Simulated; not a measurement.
## Interface layers in HfN/SiC/NbN

The clean HfN/SiC/NbN junction against two with a changed interface. The lower electrode is HfN rock salt(111), the upper one NbN rock salt(111); the barrier is SiC wurtzite(0001) (whole bilayers). In the first transport cell, after relaxation, the nearest pair of electrode and barrier is N–C at 3.60 Å, at a slant, too long for a bond, at the lower face and Nb–C at 2.54 Å, along the normal, at the upper one. A gap without bonds adds to the barrier. Added layers are forced onto the same net, whatever their own spacing. All share a net of side 3.203 Å, which strains the lower electrode by +0.0 %, the upper one by +2.5 % and the barrier by +3.7 %, against typed lattice constants near PBE's. The first steps treat the bulk electrodes alone.

Program: an electronic-structure code. Level of theory: PBE DFT, plane waves, PAW files, in the first sound run; inputs show where later runs differ. Results are calculated unless marked as measured.

**1. The starting structure**

It takes space group Fm-3m (No. 225, cubic). The conventional cell has a = 4.530 Å, b = 4.530 Å, c = 4.530 Å, α = 90.00°, β = 90.00°, γ = 90.00°. Hf has 6 N at 2.26 Å nearest. N has 6 Hf at 2.26 Å nearest. Farther neighbours and most contacts between anions are not listed.

Coordinates:

```cif
data_structure
_symmetry_space_group_name_H-M 'Fm-3m'
_symmetry_Int_Tables_number 225
_cell_length_a 4.5299
_cell_length_b 4.5299
_cell_length_c 4.5299
_cell_angle_alpha 90.000
_cell_angle_beta 90.000
_cell_angle_gamma 90.000
_cell_volume 92.95
loop_
_atom_site_label
_atom_site_type_symbol
_atom_site_symmetry_multiplicity
_atom_site_Wyckoff_symbol
_atom_site_fract_x
_atom_site_fract_y
_atom_site_fract_z
_atom_site_occupancy
Hf1 Hf 4 a 0.00000 0.00000 0.00000 1
N1 N 4 b 0.50000 0.00000 0.00000 1
```

**2. Layer spacing of the electrode, electrode HfN rock salt(111)**

The electrode is held to the junction's net and relaxed along the normal; its spacing is used for the ideal lead layers.

input.yaml

```yaml
crystal:
  lattice:
    - [3.203, 0.0, 0.0]
    - [-1.6015, 2.7738793683, 0.0]
    - [0.0, 0.0, 7.8465223168]
  atoms:
    - { symbol: Hf, position: [0.0, 0.0, 0.0] }
    - { symbol: "N", position: [0.3333333333, 0.6666666667, 0.1666666667] }
    - { symbol: Hf, position: [0.6666666667, 0.3333333333, 0.3333333333] }
    - { symbol: "N", position: [0.0, 0.0, 0.5] }
    - { symbol: Hf, position: [0.3333333333, 0.6666666667, 0.6666666667] }
    - { symbol: "N", position: [0.6666666667, 0.3333333333, 0.8333333333] }
kpoints:
  mp_grid: { grid: [12, 12, 4] }
scf:
  occupations: { method: fermi_dirac, width: 0.1 }
  max_iter: 150
hamiltonian:
  xc: pbe
relax:
  f_tol: 0.01
  max_steps: 40
  cell: { fix: [a, b, angles] }
```

Run with:

```console
$ dft run input.yaml --threads 8 --pin off --max-ram 24576MiB --backend cpu --events-out ev --progress --plain --runs-dir out
```

Numbers of over 12 decimals in the logs are rounded to 6 here.

The program printed:

```text
Engine: dft, aarch64-unknown-linux-gnu
Pseudopotentials: kind: paw
Pseudopotential: Hf, paw, valence charge 26, recommended cutoff 420 eV (normal), Hf.paw
Pseudopotential: N, paw, valence charge 5, recommended cutoff 420 eV (normal), N.paw
Functional definition: PBE
  parameter kappa = 0.804
  parameter beta = 0.066725
  exchange = pbe_x(kappa = kappa, mu = beta*pi^2/3)
  correlation = pbe_c(beta = beta)
Crystal: 6 atoms, lattice volume = 69.714 Å³
Basis set: ecut = 420 eV, 1359 PW (Γ), exchange–correlation on 48×48×108 points (8 copies of the dense FFT grid, shifted against one another)
Bands: 56, of which v1, the nominal top of the filled ones, is band 47 counted from 1 (46 counted from 0)
Symmetry: 36 space group operations
Space group: R-3m (ITA 166), of the structure as read, at distance tolerance 4.1e-5 Å
k-points: 69 of 576
Non-local potential: Hf, projectors of the file, l = 0: 3, l = 1: 2, l = 2: 2, l = 3: 3
Non-local potential: N, projectors of the file, l = 0: 2, l = 1: 2, l = 2: 1
PAW form: soft (Blöchl's): semilocal exchange-correlation on the pseudo side does not see the compensation charge
PAW one-centre angular grid: Hf, 590 points (default); XC on 64 Gauss nodes
PAW one-centre angular grid: N, 110 points (default); XC on 64 Gauss nodes
Initial density: superposition of atomic densities (neutral atoms: chi_scale 0, normalization atom), corrected by the library's trained network
Initial wavefunctions: pseudopotential atomic-orbital guess
Functional: x = pbe(κ = 0.804, μ = 0.219515), c = pbe(β = 0.066725)
SCF iter   1: F=—  HF=-48326.097346 eV  |F-HF|=—  |Δ(HF+E_count)|=         —  Δρ=5.60e-3  dr2=2.67e-2  ethr=1.77e-3  ⟨swp⟩=5.0  Hψ=11529  notcnv=0  defer=2
preconditioner: auto → Kerker (q_TF=auto, 2.863 Å⁻¹)  [metal: Δε(μ)=0.061 eV  Ē_g=18.093 eV  σ=0.100 eV  W_gap=0.15  n_scr=36 (ndim 8)  ℏωp=41.5 eV  f_vac=0.000  D(μ)=1.77/eV (n_scr^D=4)]
SCF iter   2: F=—  HF=-48326.090880 eV  |F-HF|=—  |Δ(HF+E_count)|=   6.47e-3  Δρ=1.36e-3  dr2=1.26e-3  ethr=2.87e-5  ⟨swp⟩=2.0  Hψ=6730  notcnv=0  defer=4
SCF iter   3: F=—  HF=-48326.090476 eV  |F-HF|=—  |Δ(HF+E_count)|=   4.05e-4  Δρ=7.57e-4  dr2=2.67e-4  ethr=1.35e-6  ⟨swp⟩=2.0  Hψ=6008  notcnv=0  defer=4
SCF iter   4: F=—  HF=-48326.090434 eV  |F-HF|=—  |Δ(HF+E_count)|=   4.18e-5  Δρ=3.44e-4  dr2=3.47e-5  ethr=2.87e-7  ⟨swp⟩=2.0  Hψ=6993  notcnv=0  defer=4
SCF iter   5: F=—  HF=-48326.090449 eV  |F-HF|=—  |Δ(HF+E_count)|=   1.49e-5  Δρ=7.11e-5  dr2=1.51e-6  ethr=3.74e-8  ⟨swp⟩=2.7  Hψ=6396  notcnv=0  defer=4
SCF iter   6: F=—  HF=-48326.090448 eV  |F-HF|=—  |Δ(HF+E_count)|=   5.11e-7  Δρ=1.27e-5  dr2=7.34e-8  ethr=1.08e-10  ⟨swp⟩=4.8  Hψ=19973  notcnv=0
SCF iter   7: F=-48326.090448 eV  HF=-48326.090448 eV  |F-HF|=3.86e-9  |Δ(HF+E_count)|=   4.24e-9  Δρ=3.21e-6  dr2=5.45e-9  ethr=7.90e-11  ⟨swp⟩=4.7  Hψ=14345  notcnv=0
SCF 1 converged in 7 iterations: F = -48326.090448 eV  dr2 = 5.45e-9
  greatest PAW one-centre occupation: 0.998 electrons in one spin orbital (limit 2), on the Hf atom at site 4 (counted from 0), in its partial waves of l = 0
relax step   1: F+E_penalty+E_count = -48326.09044843 eV  Δ(F+E_penalty+E_count) = +0.000e0 eV  max|allowed force component| = 2.881e-27 eV/Å  Δτ_max = 0.0000 Å  P = +3.244 GPa  Ω = 69.714 Å³  fix = [a, b, alpha, beta, gamma]  reactions: a +3.266, b +3.266 GPa  (7 SCF iters, dr2 threshold 1.00e-7 eV, accepted)
Crystal: 6 atoms, lattice volume = 70.656 Å³
Basis set: ecut = 420 eV, 1371 PW (Γ), exchange–correlation on 48×48×108 points (8 copies of the dense FFT grid, shifted against one another)
Initial density: handed on by an earlier stage of this run
Initial wavefunctions: those handed on with the density
iter 1 solved again at ethr=3.26e-6 eV; its pass at ethr=3.10e-3 eV (dr2=3.03e-3 eV) is discarded
SCF iter   1: F=—  HF=-48326.090003 eV  |F-HF|=—  |Δ(HF+E_count)|=         —  Δρ=2.14e-3  dr2=3.02e-3  ethr=3.26e-6  ⟨swp⟩=1.8  Hψ=17867  notcnv=0
preconditioner: auto → Kerker (q_TF=auto, 2.856 Å⁻¹)  [metal: Δε(μ)=0.032 eV  Ē_g=18.073 eV  σ=0.100 eV  W_gap=0.08  n_scr=36 (ndim 8)  ℏωp=41.2 eV  f_vac=0.000  D(μ)=1.79/eV (n_scr^D=4)]
SCF iter   2: F=—  HF=-48326.089351 eV  |F-HF|=—  |Δ(HF+E_count)|=   6.52e-4  Δρ=7.97e-4  dr2=3.95e-4  ethr=3.25e-6  ⟨swp⟩=2.0  Hψ=6163  notcnv=0
SCF iter   3: F=—  HF=-48326.089292 eV  |F-HF|=—  |Δ(HF+E_count)|=   5.89e-5  Δρ=3.88e-4  dr2=1.10e-4  ethr=4.25e-7  ⟨swp⟩=2.4  Hψ=6410  notcnv=0
SCF iter   4: F=—  HF=-48326.089282 eV  |F-HF|=—  |Δ(HF+E_count)|=   1.04e-5  Δρ=1.79e-4  dr2=2.13e-5  ethr=1.18e-7  ⟨swp⟩=2.0  Hψ=7070  notcnv=0
SCF iter   5: F=—  HF=-48326.089257 eV  |F-HF|=—  |Δ(HF+E_count)|=   2.49e-5  Δρ=6.34e-5  dr2=1.56e-6  ethr=2.29e-8  ⟨swp⟩=2.0  Hψ=7086  notcnv=0
SCF iter   6: F=-48326.089257 eV  HF=-48326.089258 eV  |F-HF|=2.47e-7  |Δ(HF+E_count)|=   1.05e-6  Δρ=1.74e-5  dr2=1.81e-7  ethr=6.45e-10  ⟨swp⟩=4.9  Hψ=14951  notcnv=0
SCF 2 converged in 6 iterations: F = -48326.089257 eV  dr2 = 1.81e-7
relax step   2: F+E_penalty+E_count = -48326.08925747 eV  Δ(F+E_penalty+E_count) = +1.191e-3 eV  max|allowed force component| = 8.850e-27 eV/Å  Δτ_max = 0.0000 Å  P = -0.407 GPa  Ω = 70.656 Å³  energy of the carried Pulay correction = -2.863e-3 eV  fix = [a, b, alpha, beta, gamma]  reactions: a +0.673, b +0.673 GPa  (6 SCF iters, dr2 threshold 6.00e-7 eV, accepted)
Crystal: 6 atoms, lattice volume = 70.237 Å³
iter 1 solved again at ethr=6.30e-7 eV; its pass at ethr=3.10e-3 eV (dr2=5.86e-4 eV) is discarded
SCF iter   1: F=—  HF=-48326.094069 eV  |F-HF|=—  |Δ(HF+E_count)|=         —  Δρ=9.38e-4  dr2=5.61e-4  ethr=6.30e-7  ⟨swp⟩=2.3  Hψ=16902  notcnv=0
preconditioner: auto → Kerker (q_TF=auto, 2.859 Å⁻¹)  [metal: Δε(μ)=0.037 eV  Ē_g=18.084 eV  σ=0.100 eV  W_gap=0.09  n_scr=36 (ndim 8)  ℏωp=41.3 eV  f_vac=0.000  D(μ)=1.79/eV (n_scr^D=4)]
SCF iter   2: F=—  HF=-48326.093981 eV  |F-HF|=—  |Δ(HF+E_count)|=   8.79e-5  Δρ=3.51e-4  dr2=7.35e-5  ethr=6.03e-7  ⟨swp⟩=2.0  Hψ=6167  notcnv=0
SCF iter   3: F=—  HF=-48326.093969 eV  |F-HF|=—  |Δ(HF+E_count)|=   1.17e-5  Δρ=1.70e-4  dr2=2.03e-5  ethr=7.90e-8  ⟨swp⟩=2.4  Hψ=6514  notcnv=0
SCF iter   4: F=—  HF=-48326.093967 eV  |F-HF|=—  |Δ(HF+E_count)|=   1.94e-6  Δρ=7.74e-5  dr2=3.92e-6  ethr=2.18e-8  ⟨swp⟩=2.0  Hψ=7059  notcnv=0
SCF iter   5: F=-48326.093963 eV  HF=-48326.093962 eV  |F-HF|=7.76e-8  |Δ(HF+E_count)|=   4.60e-6  Δρ=2.73e-5  dr2=2.94e-7  ethr=6.45e-10  ⟨swp⟩=3.8  Hψ=18133  notcnv=0
SCF 3 converged in 5 iterations: F = -48326.093963 eV  dr2 = 2.94e-7
relax step   3: F+E_penalty+E_count = -48326.09396251 eV  Δ(F+E_penalty+E_count) = -4.705e-3 eV  max|allowed force component| = 1.781e-26 eV/Å  Δτ_max = 0.0000 Å  P = +1.185 GPa  Ω = 70.237 Å³  energy of the carried Pulay correction = -1.594e-3 eV  fix = [a, b, alpha, beta, gamma]  reactions: a +1.801, b +1.801 GPa  (5 SCF iters, dr2 threshold 6.00e-7 eV, accepted)
Initial wavefunctions: pseudopotential atomic-orbital guess (no wavefunctions were taken with the density)
iter 1 solved again at ethr=1.52e-8 eV; its pass at ethr=3.10e-3 eV (dr2=1.41e-5 eV) is discarded
SCF iter   1: F=—  HF=-48326.095632 eV  |F-HF|=—  |Δ(HF+E_count)|=         —  Δρ=5.87e-5  dr2=6.05e-7  ethr=1.52e-8  ⟨swp⟩=4.1  Hψ=24828  notcnv=0
preconditioner: auto → Kerker (q_TF=auto, 2.859 Å⁻¹)  [metal: Δε(μ)=0.033 eV  Ē_g=18.087 eV  σ=0.100 eV  W_gap=0.08  n_scr=36 (ndim 8)  ℏωp=41.3 eV  f_vac=0.000  D(μ)=1.78/eV (n_scr^D=4)]
SCF iter   2: F=—  HF=-48326.095663 eV  |F-HF|=—  |Δ(HF+E_count)|=   3.10e-5  Δρ=3.25e-5  dr2=2.45e-7  ethr=6.50e-10  ⟨swp⟩=2.2  Hψ=6753  notcnv=0
SCF iter   3: F=—  HF=-48326.095664 eV  |F-HF|=—  |Δ(HF+E_count)|=   2.18e-7  Δρ=1.61e-5  dr2=7.18e-8  ethr=2.63e-10  ⟨swp⟩=2.0  Hψ=7078  notcnv=0
SCF iter   4: F=—  HF=-48326.095664 eV  |F-HF|=—  |Δ(HF+E_count)|=   7.95e-8  Δρ=3.35e-6  dr2=8.34e-9  ethr=7.72e-11  ⟨swp⟩=2.0  Hψ=7114  notcnv=0
SCF iter   5: F=—  HF=-48326.095664 eV  |F-HF|=—  |Δ(HF+E_count)|=   3.98e-9  Δρ=1.82e-6  dr2=1.77e-9  ethr=8.97e-12  ⟨swp⟩=2.1  Hψ=6712  notcnv=0
SCF iter   6: F=—  HF=-48326.095664 eV  |F-HF|=—  |Δ(HF+E_count)|=  2.76e-10  Δρ=5.18e-7  dr2=2.12e-10  ethr=1.90e-12  ⟨swp⟩=2.0  Hψ=7075  notcnv=0
SCF iter   7: F=-48326.095664 eV  HF=-48326.095664 eV  |F-HF|=7.28e-12  |Δ(HF+E_count)|=  5.82e-11  Δρ=1.05e-7  dr2=6.62e-12  ethr=1.00e-12  ⟨swp⟩=5.5  Hψ=17027  notcnv=0
SCF 4 converged in 7 iterations: F = -48326.095664 eV  dr2 = 6.62e-12
relax step   4: F+E_penalty+E_count = -48326.09566360 eV  Δ(F+E_penalty+E_count) = -1.701e-3 eV  max|allowed force component| = 3.880e-29 eV/Å  Δτ_max = 0.0000 Å  P = +1.214 GPa  Ω = 70.237 Å³  fix = [a, b, alpha, beta, gamma]  reactions: a +1.816, b +1.816 GPa  stress off target by 1.09e-2 GPa on what of the cell is left free  SCF on the basis re-selected at this cell (its energy is not comparable with the rows above)  (7 SCF iters)
basis re-selected at this cell: Δ(F+E_penalty+E_count) = -1.701e-3 eV, ΔP = +0.030 GPa vs the last step (what re-selecting the basis moved, of the pressure what is left beyond the Pulay correction that the steps carried, after the strain that the cell walked since its last selection, with what the two solves' SCF thresholds leave and, on support functions, any second-order correction that the steps lacked; it is no m [...]
SCF converged after 7 iterations
Free energy (F): -48326.095664 eV
Harris-Foulkes:  -48326.095664 eV  (|F-HF|=7.28e-12)
Internal energy: -48326.037103 eV  (E = F + TS)
E sigma→0 (E₀):  -48326.066383 eV
Entropy (-TS):   -0.058561 eV (-9.760 meV/atom)
Fermi energy:    23.513594 eV
--- Per-component energies (eV) ---
  E_band       = 510.350276
  E_kinetic    = 1668.337059
  E_local      = -14289.292155  (includes V_loc(G=0)·N_el)
  E_nonlocal   = -3595.723368
  E_hartree    = 6773.080435
  E_xc         = -1084.403511
  E_vxc        = -1033.847484  (∫ρ·V_xc dr)
  E_paw        = -21163.563913  (= ΣΔE_a)
  E_vpaw       = 4214.715253  (= ΣTr[D̂ρ^β])
  E_aug_tail   = 0.000290  (compensation charges beyond the density's cutoff)
  E_ewald      = -16634.471940
  E_smearing   = -0.058561  (= −TS)
  E_closure    = 0.000000  (closes the sum)
  Σ components = -48326.095664   (vs F -48326.095664, Δ=0.00e0)
--- Forces (eV/Å), atoms counted from 1 ---
  atom   1  Hf    -0.00000000     0.00000000     0.00000000
  atom   2  N      0.00000000     0.00000000     0.00000000
  atom   3  Hf    -0.00000000    -0.00000000    -0.00000000
  atom   4  N      0.00000000     0.00000000     0.00000000
  atom   5  Hf    -0.00000000     0.00000000     0.00000000
  atom   6  N      0.00000000    -0.00000000     0.00000000
  max |Σ_I F_I| component: 6.23e-29 eV/Å
--- Stress (GPa, compression-positive) ---
        1.815693      -0.000000       0.000000
        0.000000       1.815693       0.000000
        0.000000       0.000000       0.010892
  P = ⅓ Tr σ = 1.2141 GPa (12.141 kbar)
--- Relaxed structure (3 steps of the walk, 3 accepted, 1 SCFs on fresh bases) ---
  F+E_penalty+E_count = -48326.09566360 eV   max|allowed force component| = 3.880e-29 eV/Å   (the final SCF, on the basis selected at the relaxed cell)
  cell:  # Å, volume = 70.2369 Å³
    - [3.203000, 0, 0]
    - [-1.601500, 2.773879, 0]
    - [0, 0, 7.905348]
  atoms:
    - { symbol: Hf, position: [0, 0, 0] }
    - { symbol: N, position: [0.333333, 0.666667, 0.166667] }
    - { symbol: Hf, position: [0.666667, 0.333333, 0.333333] }
    - { symbol: N, position: [0, 0, 0.5] }
    - { symbol: Hf, position: [0.333333, 0.666667, 0.666667] }
    - { symbol: N, position: [0.666667, 0.333333, 0.833333] }
```

It took 6 s on 8 threads of Arm Neoverse V2, shared host; peak memory 0.62 GiB; 44 s of CPU time.

This run has no spin polarisation although its electron count is odd.

Step by step:

```csv
step,energy less that of the first step (eV),largest force component (eV/Å),pressure (GPa),volume (Å³)
1,0.0000,0.0000,3.24,69.71
2,0.0012,0.0000,-0.41,70.66
3,-0.0035,0.0000,1.18,70.24
4*,-0.0052,0.0000,1.21,70.24
```

Relaxation steps marked * repeat the geometry before them on a plane-wave basis chosen anew for their cell, so energy and pressure can jump there.

The run keeps the 36 symmetry operations that it works with, so distortions that break them were not tested.

```csv
cell as run,before,after,change
a (Å),3.203,3.203,-0.0 %
b (Å),3.203,3.203,-0.0 %
c (Å),7.847,7.905,+0.7 %
volume (Å³/atom),11.62,11.71,+0.7 %
```

Final coordinates:

```cif
data_structure
_symmetry_space_group_name_H-M 'P 1'
_symmetry_Int_Tables_number 1
_cell_length_a 3.2030
_cell_length_b 3.2030
_cell_length_c 7.9053
_cell_angle_alpha 90.000
_cell_angle_beta 90.000
_cell_angle_gamma 120.000
_cell_volume 70.24
loop_
_atom_site_label
_atom_site_type_symbol
_atom_site_fract_x
_atom_site_fract_y
_atom_site_fract_z
_atom_site_occupancy
Hf1 Hf 0.00000 0.00000 0.00000 1
N2 N 0.33333 0.66667 0.16667 1
Hf3 Hf 0.66667 0.33333 0.33333 1
N4 N 0.00000 0.00000 0.50000 1
Hf5 Hf 0.33333 0.66667 0.66667 1
N6 N 0.66667 0.33333 0.83333 1
```

Numbers from this step:

```
free energy  : -48326.0957 eV
Fermi energy : 23.51 eV
pressure     : 1.214 GPa
```

(Continued in part 2 of 8.)

[Logs are printed without paths, hosts, clocks, repeated set-up lines and the standing remarks that a program may print on its own settings, such as how far it seeks lower states.]

[Hosts, paths, dates, database ids (printed as entryN), source tags and the programs' standing remarks are cut or masked in the printed files.]
